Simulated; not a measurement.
# Changing one interface of Ag/SiC/Ag, part 7 of 7

The clean Ag/SiC/Ag junction against two with a changed interface. Both electrodes are Ag fcc(111); the barrier is SiC wurtzite(0001) (whole bilayers). In the first transport cell, after relaxation, the nearest pair of electrode and barrier is Ag–C at 2.20 Å, along the normal, at the lower face and Ag–Si at 2.84 Å, at a slant, at the upper one. Added layers are forced onto the same net, whatever their own spacing. All share a net of side 2.934 Å, which strains the lower electrode by +0.0 % and the barrier by -5.1 %, against typed lattice constants near PBE's. The first steps treat the bulk electrodes alone.

PBE DFT, plane waves, PAW files (the session's first sound run).

So far. Step 8 (Conductance, inserted 1 monolayer of Cr at the left …): G = 1.1e13 S/m² (1/G = 0.0915 Ω µm²), 0.32 times the clean junction. The largest error estimate is 33 %, from the leads' potential steps. In the worse lead the potential repeats within 36 meV, which the program flags as too much for a lead, so G carries that doubt. Step 9 (Relaxation, 17 atoms, spin none, start network): The largest force component on a free atom ends at 0.0069 eV/Å.

## (10) T(E) of the junction, inserted 1 monolayer of Pt at the left face, gap between the electrodes 14.87 Å

This step: PBE DFT, plane waves, PAW files; ballistic transmission by layer matching between semi-infinite leads.

System of this step: Ag/1 monolayer of Pt/SiC/Ag. The cell holds 25 atoms: 16 Ag, 1 Pt, 4 C and 4 Si. Its edges and angles: a = 2.934 Å, b = 2.934 Å, c = 62.399 Å, α = 90.0°, β = 90.0°, γ = 120.0°. Regions: left electrode, 8 atoms (8 Ag); barrier, 9 atoms (1 Pt, 4 C and 4 Si); right electrode, 8 atoms (8 Ag). Vacuum lies along c.

A wide window again for the changed junction, to set beside the clean one.

Input file input.yaml:

```yaml
crystal:
  lattice:
    - [2.934, 0.0, 0.0]
    - [-1.467, 2.5409185347, 0.0]
    - [0.0, 0.0, 62.3989046672]
  atoms:
    - { symbol: Ag, position: [0.66666667, 0.33333333, 0.1121814563] }
    - { symbol: Ag, position: [0.0, 0.0, 0.1505259085] }
    - { symbol: Ag, position: [0.33333333, 0.66666667, 0.1888703607] }
    - { symbol: Ag, position: [0.66666667, 0.33333333, 0.2272148128] }
    - { symbol: Ag, position: [0.0, 0.0, 0.265559265] }
    - { symbol: Ag, position: [0.33333333, 0.66666667, 0.3039037172] }
    - { symbol: Ag, position: [0.66666667, 0.33333333, 0.3422481693] }
    - { symbol: Ag, position: [0.0, 0.0, 0.3802975628] }
    - { symbol: Pt, position: [0.33333333, 0.66666667, 0.4172749563] }
    - { symbol: C, position: [0.66666667, 0.33333333, 0.4475104223] }
    - { symbol: Si, position: [0.0, 0.0, 0.4578780235] }
    - { symbol: C, position: [0.0, 0.0, 0.4884034692] }
    - { symbol: Si, position: [0.66666667, 0.33333333, 0.4991588178] }
    - { symbol: C, position: [0.66666667, 0.33333333, 0.5295124333] }
    - { symbol: Si, position: [0.0, 0.0, 0.5403076994] }
    - { symbol: C, position: [0.0, 0.0, 0.5707368554] }
    - { symbol: Si, position: [0.66666667, 0.33333333, 0.5821146688] }
    - { symbol: Ag, position: [0.0, 0.0, 0.6186029884] }
    - { symbol: Ag, position: [0.33333333, 0.66666667, 0.6577518307] }
    - { symbol: Ag, position: [0.66666667, 0.33333333, 0.6960962828] }
    - { symbol: Ag, position: [0.0, 0.0, 0.734440735] }
    - { symbol: Ag, position: [0.33333333, 0.66666667, 0.7727851872] }
    - { symbol: Ag, position: [0.66666667, 0.33333333, 0.8111296393] }
    - { symbol: Ag, position: [0.0, 0.0, 0.8494740915] }
    - { symbol: Ag, position: [0.33333333, 0.66666667, 0.8878185437] }
kpoints:
  mp_grid: { grid: [12, 12, 1] }
scf:
  occupations: { method: fermi_dirac, width: 0.1 }
  max_iter: 150
hamiltonian:
  xc: pbe
output:
  transmission:
    kmesh: [18, 18]
    e_range: [-2, 3]
    de: 0.1
    leads: [[3, 4], [21, 22]]
  dos: { projected: true, e_range: [-6, 5], de: 0.05 }
  write_potential: true
  write_density: true
  volumetric_format: npy
```

On the command line:

```console
dft run input.yaml --threads 4 --pin off --max-ram 12288MiB --backend cpu --events-out ev --progress --plain --runs-dir out
```

Numbers of over 12 decimals in the logs are rounded to 6 here.

Log:

```text
[...]
Crystal: 25 atoms, lattice volume = 465.187 Å³
Basis set: ecut = 420 eV, 8981 PW (Γ)
Bands: 213, of which v1, the nominal top of the filled ones, is band 177 counted from 1 (176 counted from 0)
Symmetry: 6 space group operations
[...]
k-points: 19 of 144 (time reversal used)
[...]
--- Transmission ---
  basis      : 61 plane waves across, 59 finite elements along
  points     : 37, standing for a mesh of 18 x 18
[...]
channels       : 8.055556e-1 a spin
[...]
slowest decay  : 0.0331 /Å at (0.0556, 0.0000)
[...]
channels       : 8.240741e-1 a spin
[...]
slowest decay  : 0.0794 /Å at (0.0000, 0.0000)
  junction   : crystal 0 to crystal 1, 14.68 to 46.33 Å
    transmission   : 2.558746e-2 a spin
[...]
[key lines of the parts left out:]
SCF converged after 9 iterations
Free energy (F): -137516.435719 eV
Fermi energy:    11.832500 eV
```

Run time: 2.8 min. Hardware: 4 threads of Arm Neoverse V1, shared host; peak memory 3.4 GiB; 11 min of CPU time.

One spin. Transmission, zone mean against energy, zero at the Fermi level:

energy (eV), transmission, zone mean and a bar:
```
    -2.00      0.184 ##############################
    -1.80      0.121 ###################
    -1.70      0.091 ##############
    -1.50      0.059 #########
    -1.30      0.061 #########
    -1.10      0.043 ######
    -1.00      0.030 ####
    -0.80      0.052 ########
    -0.60      0.059 #########
    -0.40      0.035 #####
    -0.30      0.042 ######
    -0.10      0.030 ####
     0.00      0.026 ###
     0.10      0.032 ####
     0.20      0.019 ##
     0.40      0.022 ##
     0.60      0.010 
     0.80      0.008 
     0.90      0.008 
     1.10      0.008 
     1.30      0.009 
     1.40      0.009 
     1.60      0.011 
     1.80      0.022 ##
     1.90      0.056 ########
     2.00      0.037 #####
     2.10      0.055 ########
     2.20      0.060 #########
     2.30      0.055 ########
     2.50      0.049 #######
     2.70      0.091 ##############
     2.80      0.090 ##############
     3.00      0.100 ################
```

At the Fermi level the transmission is 0.026, as a zone mean for one spin on this coarse mesh. In the worse lead the potential repeats within 36 meV, which the program flags as too much for a lead, so G carries that doubt.

## (11) Conductance, inserted 1 monolayer of Pt at the left face, gap between the electrodes 14.87 Å

The conductance of the changed junction, on the mesh and energies of the first conductance run.

Changes to input.yaml since step 10:

```diff
@@ -40,9 +40,5 @@
   transmission:
-    kmesh: [18, 18]
-    e_range: [-2, 3]
-    de: 0.1
+    kmesh: [36, 36]
+    e_range: [-0.26, 0.27]
+    de: 0.0375
     leads: [[3, 4], [21, 22]]
-  dos: { projected: true, e_range: [-6, 5], de: 0.05 }
-  write_potential: true
-  write_density: true
-  volumetric_format: npy
```

Log:

```text
[...]
Crystal: 25 atoms, lattice volume = 465.187 Å³
Basis set: ecut = 420 eV, 8981 PW (Γ)
Bands: 213, of which v1, the nominal top of the filled ones, is band 177 counted from 1 (176 counted from 0)
Symmetry: 6 space group operations
[...]
k-points: 19 of 144 (time reversal used)
[...]
channels       : 8.078704e-1 a spin
[...]
slowest decay  : 0.0341 /Å at (0.0556, 0.0000)
[...]
filled         : 69.5 meV under the level at which it is neutral
    channels       : 8.032407e-1 a spin
[...]
slowest decay  : 0.0390 /Å at (0.0278, 0.0278)
  junction   : crystal 0 to crystal 1, 14.68 to 46.33 Å
    transmission   : 3.161940e-2 a spin
[...]
resistance     : 3.1278e-2 Ω µm² beyond half of each lead's own
[key lines of the parts left out:]
SCF converged after 9 iterations
Free energy (F): -137516.435719 eV
Fermi energy:    11.832500 eV
```

Elapsed: 2.9 min, on 4 threads; peak memory 2.9 GiB.

One spin. Table of transmission, zone mean by energy, zero at the Fermi level:

```tsv
energy (eV)	transmission, zone mean
-0.260	0.0401
-0.223	0.0402
-0.185	0.0418
-0.147	0.0358
-0.110	0.0351
-0.072	0.0310
-0.035	0.0331
0.003	0.0316
0.040	0.0273
0.077	0.0264
0.115	0.0260
0.152	0.0210
0.190	0.0206
0.228	0.0188
0.265	0.0209
```

G = 3.1e13 S/m² (1/G = 0.0325 Ω µm²), 0.89 times the clean junction, a change inside the error estimates. The largest error estimate is 32 %, from the leads' potential steps. In the worse lead the potential repeats within 36 meV, which the program flags as too much for a lead, so G carries that doubt.

## (12) The runs side by side

This step: Conductance with and without an inserted layer.

No new run: the results side by side.

Ladder, by row:

```tsv
level	run	G (S/m²)	resistance beyond half of each lead's own (Ω µm²)	core seconds
clean	converged	3.45e13	0.02782	686.4
1 monolayer of Cr at the left face	converged	1.09e13	0.09029	1930
1 monolayer of Pt at the left face	converged	3.08e13	0.03128	656.9
```

## (13) The same cell, other settings

This step: PBE DFT, plane waves, PAW files; ballistic transmission by layer matching between semi-infinite leads; changed: output.transmission.kmesh = [27, 27], output.transmission.temperature = 900.0.

System of this step: Ag/SiC/Ag. The cell holds 24 atoms: 16 Ag, 4 C and 4 Si. Its edges and angles: a = 2.934 Å, b = 2.934 Å, c = 60.379 Å, α = 90.0°, β = 90.0°, γ = 120.0°. Regions: left electrode, 8 atoms (8 Ag); barrier, 8 atoms (4 C and 4 Si); right electrode, 8 atoms (8 Ag). Vacuum lies along c.

This run repeats an earlier one, its twin (the spectrum run, 8 atomic planes between the electrodes, clean), with two settings changed (output.transmission.kmesh, output.transmission.temperature; files written aside). It is meant to test whether the mesh across the current is converged and how the leads' temperature enters. Where the input is shown as a difference, that is against the step before, not the twin.

Input file input.yaml:

```yaml
crystal:
  lattice:
    - [2.934, 0.0, 0.0]
    - [-1.467, 2.5409185347, 0.0]
    - [0.0, 0.0, 60.3786733137]
  atoms:
    - { symbol: Ag, position: [0.66666667, 0.33333333, 0.1159349753] }
    - { symbol: Ag, position: [0.0, 0.0, 0.155562408] }
    - { symbol: Ag, position: [0.33333333, 0.66666667, 0.1951898408] }
    - { symbol: Ag, position: [0.66666667, 0.33333333, 0.2348172735] }
    - { symbol: Ag, position: [0.0, 0.0, 0.2744447062] }
    - { symbol: Ag, position: [0.33333333, 0.66666667, 0.314072139] }
    - { symbol: Ag, position: [0.66666667, 0.33333333, 0.3536995717] }
    - { symbol: Ag, position: [0.0, 0.0, 0.3930489162] }
    - { symbol: C, position: [0.0, 0.0, 0.4295263385] }
    - { symbol: Si, position: [0.33333333, 0.66666667, 0.439623282] }
    - { symbol: C, position: [0.33333333, 0.66666667, 0.4715209705] }
    - { symbol: Si, position: [0.0, 0.0, 0.4823770978] }
    - { symbol: C, position: [0.0, 0.0, 0.5140248852] }
    - { symbol: Si, position: [0.33333333, 0.66666667, 0.5249207826] }
    - { symbol: C, position: [0.33333333, 0.66666667, 0.5566128411] }
    - { symbol: Si, position: [0.0, 0.0, 0.5681338279] }
    - { symbol: Ag, position: [0.33333333, 0.66666667, 0.6058746953] }
    - { symbol: Ag, position: [0.66666667, 0.33333333, 0.6463004283] }
    - { symbol: Ag, position: [0.0, 0.0, 0.685927861] }
    - { symbol: Ag, position: [0.33333333, 0.66666667, 0.7255552938] }
    - { symbol: Ag, position: [0.66666667, 0.33333333, 0.7651827265] }
    - { symbol: Ag, position: [0.0, 0.0, 0.8048101592] }
    - { symbol: Ag, position: [0.33333333, 0.66666667, 0.844437592] }
    - { symbol: Ag, position: [0.66666667, 0.33333333, 0.8840650247] }
kpoints:
  mp_grid: { grid: [12, 12, 1] }
scf:
  occupations: { method: fermi_dirac, width: 0.1 }
  max_iter: 150
hamiltonian:
  xc: pbe
output:
  transmission:
    kmesh: [27, 27]
    e_range: [-2.5, 2.5]
    de: 0.1
    leads: [[3, 4], [20, 21]]
    temperature: 900.0
  dos: { projected: true, e_range: [-6, 5], de: 0.05 }
  write_potential: true
  write_density: true
  volumetric_format: npy
```

Log:

```text
[...]
Crystal: 24 atoms, lattice volume = 450.126 Å³
Basis set: ecut = 420 eV, 8697 PW (Γ)
Bands: 202, of which v1, the nominal top of the filled ones, is band 168 counted from 1 (167 counted from 0)
Symmetry: 6 space group operations
[...]
k-points: 19 of 144 (time reversal used)
[...]
SCF iter   1: F=—  HF=-124994.111639 eV  |F-HF|=—  |Δ(HF+E_count)|=         —  Δρ=5.28e-3  dr2=2.52e1  ethr=1.77e-3  ⟨swp⟩=6.3  Hψ=14957  notcnv=0  defer=123
[...]
SCF iter  12: F=-124993.809822 eV  HF=-124993.809822 eV  |F-HF|=1.91e-8  |Δ(HF+E_count)|=   9.17e-9  Δρ=7.89e-7  dr2=2.03e-8  ethr=2.98e-11  ⟨swp⟩=11.8  Hψ=13984  notcnv=0
SCF 1 converged in 12 iterations: F = -124993.809822 eV  dr2 = 2.03e-8
[...]
transmission: 355 of 3525 steps passed
transmission: 705 of 3525 steps passed
[...]
transmission: 3525 of 3525 steps passed
[...]
SCF converged after 12 iterations
Free energy (F): -124993.809822 eV
[...]
Internal energy: -124993.608178 eV  (E = F + TS)
E sigma→0 (E₀):  -124993.709000 eV
Entropy (-TS):   -0.201644 eV (-8.402 meV/atom)
Fermi energy:    11.347446 eV
[...]
--- Band table (eV; the first three rows and the last of 19) ---
  k-point 0: bands = [... 164 lower, 9.8590, 10.2327, 10.2327, 10.3380, 10.6517, 10.6517, 10.7965, 11.0437, ... 30 higher]
  k-point 1: bands = [... 164 lower, 9.7476, 10.0190, 10.0387, 10.1884, 10.4729, 10.4858, 10.7698, 10.8964, ... 30 higher]
  k-point 2: bands = [... 164 lower, 9.5276, 9.6166, 9.7528, 10.0364, 10.0791, 10.5048, 10.5222, 10.7787, ... 30 higher]
  k-point 18: bands = [... 164 lower, 14.4687, 14.4691, 14.4930, 14.5249, 14.5489, 14.6137, 14.7065, 14.7204, ... 30 higher]
--- Transmission ---
  basis      : 61 plane waves across, 47 finite elements along
  points     : 75, standing for a mesh of 27 x 27
[...]
filled         : 31.8 meV under the level at which it is neutral
    channels       : 8.395062e-1 a spin
[...]
slowest decay  : 0.0628 /Å at (0.0370, 0.0000)
[...]
filled         : 56.8 meV under the level at which it is neutral
    channels       : 8.395062e-1 a spin
[...]
slowest decay  : 0.0582 /Å at (0.0370, 0.0000)
  junction   : crystal 0 to crystal 1, 14.68 to 44.31 Å
    transmission   : 3.130227e-2 a spin
    conductance    : 3.4504e13 S/m² at 900 K (3.4578e13 on every other energy)
[...]
resistance     : 2.7811e-2 Ω µm² beyond half of each lead's own
```

Wall time 4 min (4 threads); peak memory 3.1 GiB; 15 min of CPU time.

Numbers from this step:

- free energy: -124993.8098 eV
- Fermi energy: 11.35 eV
- transmission at the Fermi level (a spin, zone mean): 0.03130
- channels of the lower lead: 0.8395
- channels of the upper lead: 0.8395
- potential step in the lower lead: 37.8 meV
- ballistic conductance of the lower lead: 8.56e14 S/m²
- potential step in the upper lead: 35.6 meV
- ballistic conductance of the upper lead: 8.52e14 S/m²
- junction conductance: 3.45e13 S/m²
- error estimates by source, in the log's order: 0.2, 0, 23.1, 13.8 %
- resistance-area product beyond the leads: 0.02781 Ω um²

One spin. Transmission, zone mean against energy, zero at the Fermi level:

```tsv
energy (eV)	transmission, zone mean
-2.50	0.227
-2.30	0.257
-2.20	0.234
-2.00	0.228
-1.90	0.253
-1.80	0.253
-1.60	0.205
-1.50	0.225
-1.30	0.188
-1.10	0.181
-0.90	0.120
-0.80	0.144
-0.60	0.108
-0.40	0.0823
-0.30	0.0680
-0.10	0.0365
0.00	0.0313
0.10	0.0328
0.30	0.0135
0.40	0.0106
0.60	0.00703
0.80	0.00517
0.90	0.00454
1.10	0.00383
1.30	0.00341
1.50	0.00319
1.60	0.00316
1.80	0.00344
2.00	0.00875
2.20	0.0187
2.30	0.0109
2.50	0.0134
```

One spin. Open channels, zone mean against energy, zero at the Fermi level:

```tsv
energy (eV)	lower lead	upper lead
-2.50	0.454	0.446
-2.40	0.454	0.454
-2.20	0.454	0.454
-2.10	0.487	0.471
-2.00	0.536	0.536
-1.80	0.536	0.536
-1.70	0.545	0.545
-1.60	0.545	0.545
-1.40	0.619	0.619
-1.30	0.635	0.635
-1.10	0.635	0.635
-1.00	0.643	0.643
-0.90	0.660	0.643
-0.70	0.726	0.726
-0.60	0.742	0.726
-0.50	0.742	0.742
-0.30	0.750	0.750
-0.20	0.774	0.757
-0.10	0.807	0.807
0.00	0.840	0.840
0.10	0.831	0.831
0.20	0.823	0.823
0.30	0.823	0.823
0.50	0.815	0.815
0.60	0.848	0.848
0.70	0.872	0.872
0.90	0.864	0.864
1.00	0.848	0.848
1.10	0.848	0.848
1.30	0.840	0.840
1.40	0.872	0.856
1.60	0.856	0.856
1.70	0.856	0.856
1.80	0.840	0.840
2.00	0.807	0.807
2.10	0.774	0.790
2.20	0.807	0.790
2.40	0.765	0.774
2.50	0.749	0.749
```

Transmission over k1 and k2. At 0.0000 eV from the Fermi level.

Values, 12 rows by 16 columns, each cell a mean:
```
0.009 0.010 0.011 0.015 0.015 0.013 0.012 0.010 0.006 0.001 0.001 0.001 0.000 0.001 0.000 0.001
0.009 0.018 0.022 0.015 0.010 0.010 0.015 0.018 0.017 0.010 0.002 0.000 0.000 0.000 0.000 0.001
0.012 0.020 0.011 0.002 0.007 0.014 0.013 0.007 0.009 0.016 0.015 0.005 0.000 0.000 0.000 0.001
0.013 0.016 0.003 0.010 0.042 0.080 0.100 0.071 0.034 0.009 0.008 0.016 0.008 0.001 0.000 0.001
0.010 0.019 0.005 0.019 0.084 0.169 0.242 0.217 0.178 0.093 0.023 0.006 0.018 0.010 0.002 0.001
0.010 0.018 0.013 0.007 0.065 0.176 0.241 0.066 0.126 0.233 0.096 0.021 0.007 0.020 0.011 0.004
0.004 0.011 0.020 0.007 0.021 0.096 0.233 0.126 0.066 0.241 0.176 0.065 0.007 0.013 0.018 0.010
0.001 0.002 0.010 0.018 0.006 0.023 0.093 0.178 0.217 0.242 0.169 0.084 0.019 0.005 0.019 0.010
0.001 0.000 0.001 0.008 0.016 0.008 0.009 0.034 0.071 0.100 0.080 0.042 0.010 0.003 0.016 0.013
0.001 0.000 0.000 0.000 0.005 0.015 0.016 0.009 0.007 0.013 0.014 0.007 0.002 0.011 0.020 0.012
0.001 0.000 0.000 0.000 0.000 0.002 0.010 0.017 0.018 0.015 0.010 0.010 0.015 0.022 0.018 0.009
0.001 0.000 0.001 0.000 0.001 0.001 0.001 0.006 0.010 0.012 0.013 0.015 0.015 0.011 0.010 0.009
```
Columns: k1 (b1) from -0.481 to 0.481; rows upwards: k2 (b2) from -0.481 to 0.481.

Open channels of the lower lead over k1 and k2. At 0.0000 eV from the Fermi level.

Ten even steps from '0' (0.00) to '9' (1.00):
```
999999999999999999999999999
999999999999999900000000009
999999999999999990000000009
999999999999999999000000009
999999999999999999900000009
999999999999999999990000009
999999999999999999999000009
999999999999999999999900009
999999999999999999999990009
999999999999999999999999009
999999999999999999999999909
999999999999999999999999999
999999999999009999999999999
999999999999000999999999999
999999999999900999999999999
999999999999999999999999999
909999999999999999999999999
900999999999999999999999999
900099999999999999999999999
900009999999999999999999999
900000999999999999999999999
900000099999999999999999999
900000009999999999999999999
900000000999999999999999999
900000000099999999999999999
900000000009999999999999999
999999999999999999999999999
```
Columns: k1 (b1) from -0.481 to 0.481; rows upwards: k2 (b2) from -0.481 to 0.481.

Projected DOS an atom over height of the atomic layer and energy from the Fermi level. Layers: Ag Ag Ag Ag Ag Ag Ag Ag C Si C Si C Si C Si Ag Ag Ag Ag Ag Ag Ag Ag; projections on atoms miss part of the total, and the computed bands can run out at the top of the range; a column is the mean of 2 neighbouring layers, the last of those left over.

Ten even steps from '_' (0.01 states/eV) to '@' (3.79 states/eV), each cell a mean:
```
________________________
________________________
________________________
________________________
________________________
________________________
________________________
________________________
________________________
________________________
________..______________
________..______________
________..______________
________________________
______..........________
==++++++__......::++**++
@@####%%__......##%%##@@
@@%%%%%%____....%%%%%%@@
@@@@@@@@______..@@@@@@@@
########________%%######
##****##________##****##
==####==________##**##==
```
Columns: height of the atomic layer (Å) from 8.2 to 52.2 (not evenly spaced); rows upwards: energy from the Fermi level (eV) from -6 to 5.

The transmission at the Fermi level, both spins, is 0.0626 against 0.0583 in the twin: a change of +7 %, at 1.3 times the CPU time.

## (14) Results

```yaml
conductance_clean: 3.4e13 S/m²
conductance_1_monolayer_of_cr_at_the_left_face: 1.1e13 S/m²
conductance_1_monolayer_of_pt_at_the_left_face: 3.1e13 S/m²
```

In words: With 1 monolayer of Cr at the left face the conductance is 0.32 times that of the clean junction. With 1 monolayer of Pt at the left face the conductance is 0.89 times that of the clean junction, a change inside the error estimates. The program's largest error estimate on these conductances is 36 %, from the leads' potential steps, in the run that gave 3.4e13 S/m². In 3 of these 3 runs a lead's potential steps by more than 25 meV, which the program flags as too much. No spin-orbit coupling, phonons, disorder or image charges enter; the interfaces are ordered, one cell wide and lattice-matched by strain. Semilocal gaps are too small, which can bring a band edge of the barrier nearer to the Fermi level than it is.

[Logs are printed without paths, hosts, clocks, repeated set-up lines and the standing remarks that a program may print on its own settings, such as how far it seeks lower states.]

[Hosts, paths, dates, database ids (printed as entryN), source tags and the programs' standing remarks are cut or masked in the printed files.]
